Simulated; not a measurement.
**Bands, cutoff and cost in G0W0 for GaN (honeycomb multilayer)**

Wanted: a G0W0 gap for GaN (honeycomb multilayer) that is converged in bands and cutoff, or an estimate of the limit.

Program: an electronic-structure code. Level of theory: G0W0 on PBE, plane waves, PAW; PAW set soft_1. Results are calculated unless marked as measured.

## 1. The structure

The cell holds 6 atoms: 3 Ga and 3 N. Cell: a = 3.278 Å, b = 3.278 Å, c = 32.900 Å, α = 90.0°, β = 90.0°, γ = 120.0°. Regions: layer 1 (GaN-hc), 2 atoms (1 Ga and 1 N); layer 2 (GaN-hc), 2 atoms (1 Ga and 1 N); layer 3 (GaN-hc), 2 atoms (1 Ga and 1 N). Vacuum lies along c.

The structure was relaxed with PBE-D3(BJ). The runs that relaxed it are not among those shown. The Coulomb interaction is cut off across the vacuum.

## 2. 150 empty bands, screening to 36 eV

Now the one-shot GW correction: screening in the RPA, then the self-energy of the levels asked for. This step takes PAW set soft_1 files.

File input.yaml:

```yaml
crystal:
  lattice:
    - [3.2778388003, 0.0, 0.0]
    - [-1.6389194002, 2.8386916706, 0.0]
    - [0.0, 0.0, 32.9]
  atoms:
    - { symbol: Ga, position: [0.3333333333, 0.6666666667, 0.4276358944] }
    - { symbol: "N", position: [0.6666666667, 0.3333333333, 0.4261069584] }
    - { symbol: Ga, position: [0.6666666667, 0.3333333333, 0.5] }
    - { symbol: "N", position: [0.3333333333, 0.6666666667, 0.5] }
    - { symbol: Ga, position: [0.3333333333, 0.6666666667, 0.5723641056] }
    - { symbol: "N", position: [0.6666666667, 0.3333333333, 0.5738930416] }
  periodic: [true, true, false]
kpoints:
  mp_grid: { grid: [6, 6, 1] }
hamiltonian:
  xc: pbe
  pseudopotentials: { kind: paw, paw: { folder: soft_1 } }
scf:
  occupations: { method: fixed }
gw:
  n_empty_bands: 150
  ecut_chi: 36
  qp_bands: [v2, c2]
  qp_kpoints: band_edges
  screening: { model: contour_deformation }
```

Command:

```bash
dft run input.yaml --threads 4 --pin off --max-ram 17510MiB --backend cpu --events-out ev --progress --plain --runs-dir out
```

Numbers of over 12 decimals in the logs are rounded to 6 here.

Log:

```text
Engine: dft, aarch64-unknown-linux-gnu
Pseudopotentials: kind: paw
Pseudopotential: Ga, paw, valence charge 13, recommended cutoff 420 eV (normal), soft_1/Ga.paw
Pseudopotential: N, paw, valence charge 5, recommended cutoff 420 eV (normal), soft_1/N.paw
Functional definition: PBE
  parameter kappa = 0.804
  parameter beta = 0.066725
  exchange = pbe_x(kappa = kappa, mu = beta*pi^2/3)
  correlation = pbe_c(beta = beta)
Crystal: 6 atoms, lattice volume = 306.127 Å³
Basis set: ecut = 420 eV, 6085 PW (Γ)
Bands: 33, of which v1, the nominal top of the filled ones, is band 27 counted from 1 (26 counted from 0)
Symmetry: 12 space group operations
Space group: P-6m2 (ITA 187), of the structure as read, at distance tolerance 6.7e-5 Å
k-points: 7 of 36 (time reversal used)
Non-local potential: Ga, projectors of the file, l = 0: 2, l = 1: 2, l = 2: 3, l = 3: 1
Non-local potential: N, projectors of the file, l = 0: 2, l = 1: 2, l = 2: 1
PAW form: soft (Blöchl's): semilocal exchange-correlation on the pseudo side does not see the compensation charge
PAW one-centre angular grid: Ga, 590 points (default); XC on 64 Gauss nodes
PAW one-centre angular grid: N, 110 points (default); XC on 64 Gauss nodes
Initial density: superposition of atomic densities (neutral atoms: chi_scale 0, normalization atom)
Initial wavefunctions: pseudopotential atomic-orbital guess
Functional: x = pbe(κ = 0.804, μ = 0.219515), c = pbe(β = 0.066725)
SCF iter   1: F=—  HF=-12508.825931 eV  |F-HF|=—  |Δ(HF+E_count)|=         —  Δρ=8.08e-2  dr2=2.40e1  ethr=3.10e-3  ⟨swp⟩=6.9  Hψ=1184  notcnv=0  defer=22
preconditioner: auto → Resta (q_TF=auto, 2.043 Å⁻¹)  ε∞=2.0  [insulator: Δε(μ)=3.663 eV  Ē_g=15.595 eV  n_scr=20 (ndim 8)  ℏωp=15.6 eV  f_vac=0.725  ε∞_Penn≈2.0  vacuum switching on, ρ_ref=1.8e-2 e/Å³]
SCF iter   2: F=—  HF=-12502.541572 eV  |F-HF|=—  |Δ(HF+E_count)|=    6.28e0  Δρ=3.54e-2  dr2=1.97e0  ethr=3.10e-3  ⟨swp⟩=4.1  Hψ=622  notcnv=0  defer=27
SCF iter   3: F=—  HF=-12502.097314 eV  |F-HF|=—  |Δ(HF+E_count)|=   4.44e-1  Δρ=1.30e-2  dr2=2.77e-1  ethr=3.10e-3  ⟨swp⟩=4.0  Hψ=586  notcnv=0  defer=24
SCF iter   4: F=—  HF=-12502.121150 eV  |F-HF|=—  |Δ(HF+E_count)|=   2.38e-2  Δρ=5.77e-3  dr2=7.11e-2  ethr=5.13e-4  ⟨swp⟩=3.7  Hψ=599  notcnv=0  defer=27
SCF iter   5: F=—  HF=-12502.086922 eV  |F-HF|=—  |Δ(HF+E_count)|=   3.42e-2  Δρ=1.00e-3  dr2=3.75e-3  ethr=1.32e-4  ⟨swp⟩=2.7  Hψ=448  notcnv=0  defer=28
SCF iter   6: F=—  HF=-12502.086177 eV  |F-HF|=—  |Δ(HF+E_count)|=   7.45e-4  Δρ=5.11e-4  dr2=5.96e-4  ethr=6.95e-6  ⟨swp⟩=3.6  Hψ=597  notcnv=0  defer=28
SCF iter   7: F=—  HF=-12502.086348 eV  |F-HF|=—  |Δ(HF+E_count)|=   1.70e-4  Δρ=1.33e-4  dr2=1.12e-4  ethr=1.10e-6  ⟨swp⟩=3.3  Hψ=479  notcnv=0  defer=28
SCF iter   8: F=—  HF=-12502.086373 eV  |F-HF|=—  |Δ(HF+E_count)|=   2.55e-5  Δρ=7.74e-5  dr2=1.80e-5  ethr=2.08e-7  ⟨swp⟩=3.1  Hψ=479  notcnv=0  defer=28
SCF iter   9: F=—  HF=-12502.086378 eV  |F-HF|=—  |Δ(HF+E_count)|=   4.93e-6  Δρ=2.30e-5  dr2=2.07e-6  ethr=3.33e-8  ⟨swp⟩=3.3  Hψ=531  notcnv=0  defer=28
SCF iter  10: F=—  HF=-12502.086378 eV  |F-HF|=—  |Δ(HF+E_count)|=   2.88e-7  Δρ=7.95e-6  dr2=1.62e-7  ethr=3.84e-9  ⟨swp⟩=2.7  Hψ=455  notcnv=0  defer=28
SCF iter  11: F=-12502.086378 eV  HF=-12502.086378 eV  |F-HF|=9.39e-10  |Δ(HF+E_count)|=   1.33e-7  Δρ=1.67e-6  dr2=7.68e-9  ethr=1.85e-10  ⟨swp⟩=18.9  Hψ=1386  notcnv=0
SCF 1 converged in 11 iterations: F = -12502.086378 eV  dr2 = 7.68e-9
  greatest PAW one-centre occupation: 0.996 electrons in one spin orbital (limit 2), on the Ga atom at site 2 (counted from 0), in its partial waves of l = 2
NSCF: frozen V_eff on 7 k-points
G₀W₀ screening: q 1/7
[... further progress lines ...]
SCF converged after 11 iterations
Free energy (F): -12502.086378 eV
Harris-Foulkes:  -12502.086378 eV  (|F-HF|=9.39e-10)
Internal energy: -12502.086378 eV  (E = F + TS)
E sigma→0 (E₀):  -12502.086378 eV
Fermi energy:    -5.262927 eV
--- Per-component energies (eV) ---
  E_band       = -823.811556
  E_kinetic    = 719.214252
  E_local      = -172409.577926  (includes V_loc(G=0)·N_el)
  E_nonlocal   = -164.986047
  E_hartree    = 86363.585584
  E_xc         = -365.353848
  E_vxc        = -390.500927  (∫ρ·V_xc dr)
  E_paw        = -6372.046354  (= ΣΔE_a)
  E_vpaw       = -1305.142219  (= ΣTr[D̂ρ^β])
  E_aug_tail   = 0.002067  (compensation charges beyond the density's cutoff)
  E_ewald      = 79727.075894
  E_smearing   = -0.000000  (= −TS)
  E_closure    = 0.000000  (closes the sum)
  Σ components = -12502.086378   (vs F -12502.086378, Δ=0.00e0)
--- Band table (eV; the first three rows and the last of 7) ---
  k-point 0: bands = [... 23 lower, -5.9257, -5.9257, -5.6830, -5.6830, -3.3497, -2.0816, -1.8739 (-1.8739°), -0.3785 (-0.3865°), ... 2 higher]
  k-point 1: bands = [... 23 lower, -6.8018, -6.4007, -6.0645, -5.3360, -1.9415, -1.4191 (-1.4191°), -0.6801 (-0.6801°), 0.0790 (0.0742°), ... 2 higher]
  k-point 2: bands = [... 23 lower, -7.2203, -6.7776, -6.2454, -5.4157, -0.9350, -0.7084, -0.4763, 0.7150 (0.7150°), ... 2 higher]
  k-point 6: bands = [... 23 lower, -8.8637, -6.6030, -6.4638, -5.3248, 0.1149, 0.8730, 1.9863, 2.0098, ... 2 higher]
  ° read free of the cell's end (the report's vacuum.weakly_bound_levels)
--- G₀W₀: contour deformation, 6 samples at zero and on the imaginary axis and 2 off it, 36 q-points, 150 empty bands' worth ---
  eigenvalues of the whole cell's RPA ε∞ on this k-mesh (on a slab, of 1 + 4πα/V) = 1.1978, 2.3527, 2.3527; static W/v taken at q = 0 is 0.583881
  gw.qp_kpoints: band_edges: 7 of 7 stored k-points solved, in 1 pass; an edge of the gap read off the rows below is read off those points alone
    ik  band        ε_KS         Σx   Σc(E_QP)       V_xc       Z   E_QP_lin       E_QP  E_QP is
     0    26     -5.6830   -24.1108     3.3321   -20.4250  0.7692    -6.0391    -6.0367  root
     0    27     -5.6830   -24.1108     3.3321   -20.4250  0.7692    -6.0391    -6.0367  root
     0    28     -3.3497   -10.5301    -2.9695   -14.4766  0.8086    -2.3541    -2.3727  root
     0    29     -2.0816   -10.8037    -2.6954   -14.7874  0.7926    -0.7513    -0.7933  root
     1    26     -6.0645   -23.5300     3.4168   -19.7585  0.7665    -6.4217    -6.4192  root
     1    27     -5.3360   -21.1758     3.2949   -17.6101  0.7617    -5.6083    -5.6068  root
     1    28     -1.9415   -10.3457    -2.9004   -14.3647  0.8006    -0.7944    -0.8229  root
     1    29     -1.4191    -8.7027    -2.8382   -12.6766  0.8031    -0.2469    -0.2834  root
     2    26     -6.2454   -20.5653     3.4759   -16.5686  0.7511    -6.7730    -6.7662  root
     2    27     -5.4157   -21.5762     3.4678   -17.8152  0.7578    -5.7106    -5.7088  root
     2    28     -0.9350    -7.7320    -3.3391   -12.1070  0.8027     0.1258     0.1008  root
     2    29     -0.7084    -9.1127    -3.5464   -13.9087  0.7977     0.5818     0.5412  root
     3    26     -5.8912   -21.3586     3.5341   -17.4124  0.7540    -6.3072    -6.3034  root
     3    27     -5.7792   -21.2127     3.4518   -17.3179  0.7538    -6.2265    -6.2221  root
     3    28     -1.0109    -8.2005    -3.4896   -12.7045  0.8041     0.0268     0.0035  root
     3    29     -0.9817    -8.9507    -3.4962   -13.5679  0.8044     0.1683     0.1393  root
     4    26     -6.3587   -20.4890     3.4859   -16.4783  0.7514    -6.8906    -6.8835  root
     4    27     -5.2629   -21.6554     3.4382   -17.9687  0.7592    -5.5126    -5.5114  root
     4    28     -0.6821    -6.8960    -3.0720   -10.9669  0.8029     0.3396     0.3167  root
     4    29     -0.5793    -8.3281    -3.1180   -12.5904  0.7965     0.5990     0.5650  root
     5    26     -5.7493   -21.5511     3.5280   -17.6703  0.7552    -6.1048    -6.1021  root
     5    27     -5.6516   -21.3485     3.4653   -17.4765  0.7549    -6.0619    -6.0583  root
     5    28     -0.1055    -7.0599    -3.4359   -11.5349  0.7979     0.9622     0.9336  root
     5    29     -0.1011    -7.5971    -3.4917   -12.1692  0.7956     1.0118     0.9793  root
     6    26     -6.4638   -20.8004     3.6878   -16.5971  0.7417    -6.9868    -6.9792  root
     6    27     -5.3248   -21.8515     3.4848   -18.0300  0.7559    -5.6639    -5.6615  root
     6    28      0.1149    -6.4006    -3.6115   -11.0636  0.7983     1.1958     1.1665  root
     6    29      0.8730    -7.5584    -3.7212   -12.5251  0.7725     2.1671     2.1185  root
```

Run time: 33 s. Hardware: 4 threads of Arm Neoverse V2, shared host; peak memory 1.5 GiB.

In the SCF lines HF is the Harris–Foulkes energy and dr2 the Hartree energy of the density residual, in eV; the loop may stop once dr2 is under the threshold and the program's other checks hold. Hψ counts applications of the Hamiltonian.

Numbers from this step:

* bands summed: 177
* plane waves in the screening matrix: 171
* q-points in the mesh: 36
* G0W0 gap on the mesh: 3.139 eV
* k of the valence top: 0.1667, 0.1667, 0
* k of the conduction bottom: 0, 0, 0
* starting gap on the mesh: 1.913 eV
* Z at the valence top: 0.7592
* Z at the conduction bottom: 0.8086
* least direct G0W0 gap on the computed points: 3.664 eV

The gap on the mesh goes from 1.91 eV to 3.14 eV, a correction of +1.23 eV. Between the two edge states, bare exchange in place of the xc potential would open the gap by 7.63 eV, and correlation takes back 6.41 eV.

## 3. 364 empty bands, screening to 65 eV

Bands and screening cutoff are moved together, since each hides the error of the other.

Changes to input.yaml since step 2:

```diff
@@ -20,5 +20,6 @@
   occupations: { method: fixed }
+  convergence: { dr2_threshold: 1.0e-10 }
 gw:
-  n_empty_bands: 150
-  ecut_chi: 36
+  n_empty_bands: 364
+  ecut_chi: 65.0
   qp_bands: [v2, c2]
```

Log:

```text
[...]
Crystal: 6 atoms, lattice volume = 306.127 Å³
Basis set: ecut = 420 eV, 6085 PW (Γ)
Bands: 33, of which v1, the nominal top of the filled ones, is band 27 counted from 1 (26 counted from 0)
[... 1 set-up line as in the run before ...]
[...]
k-points: 7 of 36 (time reversal used)
[...]
SCF iter   1: F=—  HF=-12508.825931 eV  |F-HF|=—  |Δ(HF+E_count)|=         —  Δρ=8.08e-2  dr2=2.40e1  ethr=3.10e-3  ⟨swp⟩=6.9  Hψ=1184  notcnv=0  defer=22
[...]
SCF iter  14: F=-12502.086378 eV  HF=-12502.086378 eV  |F-HF|=2.78e-10  |Δ(HF+E_count)|=  4.38e-10  Δρ=1.42e-7  dr2=6.24e-11  ethr=1.00e-12  ⟨swp⟩=3.1  Hψ=626  notcnv=0
SCF 1 converged in 14 iterations: F = -12502.086378 eV  dr2 = 6.24e-11
[...]
NSCF: frozen V_eff on 7 k-points
G₀W₀ screening: q 1/7
[... further progress lines ...]
SCF converged after 14 iterations
Free energy (F): -12502.086378 eV
[...]
Internal energy: -12502.086378 eV  (E = F + TS)
E sigma→0 (E₀):  -12502.086378 eV
Fermi energy:    -5.262918 eV
[...]
--- Band table (eV; the first three rows and the last of 7) ---
  k-point 0: bands = [... 23 lower, -5.9257, -5.9257, -5.6830, -5.6830, -3.3497, -2.0816, -1.8739 (-1.8739°), -0.3785 (-0.3866°), ... 2 higher]
  k-point 1: bands = [... 23 lower, -6.8019, -6.4007, -6.0645, -5.3360, -1.9415, -1.4191 (-1.4190°), -0.6801 (-0.6801°), 0.0790 (0.0742°), ... 2 higher]
  k-point 2: bands = [... 23 lower, -7.2203, -6.7776, -6.2454, -5.4157, -0.9350, -0.7084, -0.4763, 0.7150 (0.7150°), ... 2 higher]
  k-point 6: bands = [... 23 lower, -8.8637, -6.6030, -6.4637, -5.3247, 0.1149, 0.8730, 1.9863, 2.0098, ... 2 higher]
  ° read free of the cell's end (the report's vacuum.weakly_bound_levels)
[...]
0    26     -5.6830   -24.1107     3.1352   -20.4250  0.7627    -6.2393    -6.2335  root
     0    27     -5.6830   -24.1107     3.1352   -20.4250  0.7627    -6.2393    -6.2335  root
     0    28     -3.3497   -10.5301    -3.0489   -14.4766  0.8030    -2.4376    -2.4522  root
     0    29     -2.0816   -10.8037    -2.8599   -14.7874  0.7864    -0.9298    -0.9578  root
     1    26     -6.0645   -23.5299     3.2058   -19.7584  0.7606    -6.6365    -6.6301  root
     1    27     -5.3360   -21.1758     3.0975   -17.6101  0.7549    -5.8086    -5.8042  root
     1    28     -1.9415   -10.3457    -3.0367   -14.3647  0.7955    -0.9392    -0.9592  root
     1    29     -1.4191    -8.7027    -2.9870   -12.6765  0.7978    -0.4075    -0.4322  root
[...]
6    26     -6.4637   -20.8003     3.5022   -16.5971  0.7363    -7.1800    -7.1648  root
     6    27     -5.3247   -21.8515     3.2943   -18.0299  0.7487    -5.8579    -5.8520  root
     6    28      0.1149    -6.4006    -3.8576   -11.0637  0.7956     0.9361     0.9203  root
     6    29      0.8730    -7.5584    -3.9542   -12.5251  0.7687     1.9158     1.8855  root
```

Run time: 2.4 min. Hardware: 4 threads; peak memory 3.4 GiB; 9 min of CPU time.

This step gave:

```
bands summed                                 : 391
plane waves in the screening matrix          : 367
q-points in the mesh                         : 36
G0W0 gap on the mesh                         : 3.265 eV
k of the valence top                         : 0.1667, 0.1667, 0
k of the conduction bottom                   : 0, 0, 0
starting gap on the mesh                     : 1.913 eV
Z at the valence top                         : 0.7520
Z at the conduction bottom                   : 0.8030
least direct G0W0 gap on the computed points : 3.781 eV
```

Against the run with 6×6×1 mesh, 150 empty bands, screening to 36 eV, PAW set soft_1 files, the gap moves by +0.13 eV.

## 4. Side by side

Times are wall times on 4 threads of Arm Neoverse V2, shared host, good to a factor of about two.

```csv
mesh,files,frequency,bands summed,cutoff (eV),start (eV),G0W0 (eV),time,host memory (GiB)
6×6×1,PAW set soft_1,contour deformation,177,36,1.913,3.139,33 s,1.5
6×6×1,PAW set soft_1,contour deformation,391,65,1.913,3.265,2.4 min,3.4
```

How the two edges are built up, in eV (the quasiparticle level is the starting level plus Σx plus Σc less Vxc):

```csv
run,edge,start,Σx,Σc,Vxc,Z,QP
177 bands,valence top,-5.26,-21.66,3.44,-17.97,0.76,-5.51
177 bands,conduction bottom,-3.35,-10.53,-2.97,-14.48,0.81,-2.37
391 bands,valence top,-5.26,-21.66,3.23,-17.97,0.75,-5.72
391 bands,conduction bottom,-3.35,-10.53,-3.05,-14.48,0.80,-2.45
```

## 5. Results

```json
{
  "177 bands, 36 eV": "3.139 eV",
  "391 bands, 65 eV": "3.265 eV",
  "estimated limit in bands and cutoff": "3.37 eV",
  "mesh and start": "6×6×1, PBE"
}
```

A line in one over the bands through the two rungs gives 3.37 eV, +0.10 eV from the top rung; with two points alone it is an unchecked estimate. The rungs stand 0.23 eV (177 bands) and 0.10 eV (391 bands) from it. From 177 to 391 bands the gap moves by +0.13 eV while the time grows 4.3-fold. Σc changes by −0.21 eV at the valence top and −0.08 eV at the conduction bottom, so the valence edge carries most of the change. The mesh in the plane is coarse for a sheet; gap and any exciton binding can still move on denser ones. The many-body steps are scalar-relativistic: spin-orbit coupling is not in them.

[Paths, hosts, dates, memory and timing lines, banners, echoed tables and standing remarks are left out of the program output.]

[Logs are printed without paths, hosts, clocks, repeated set-up lines and the standing remarks that a program may print on its own settings, such as how far it seeks lower states.]

[Runs of the session that timed out or met a known fault of the program may be left out.]

[Cells called generated may have been cut or substituted from an entry of the Crystallography Open Database or the Materials Project.]

[Hosts, paths, dates, database ids (printed as entryN), source tags and the programs' standing remarks are cut or masked in the printed files.]
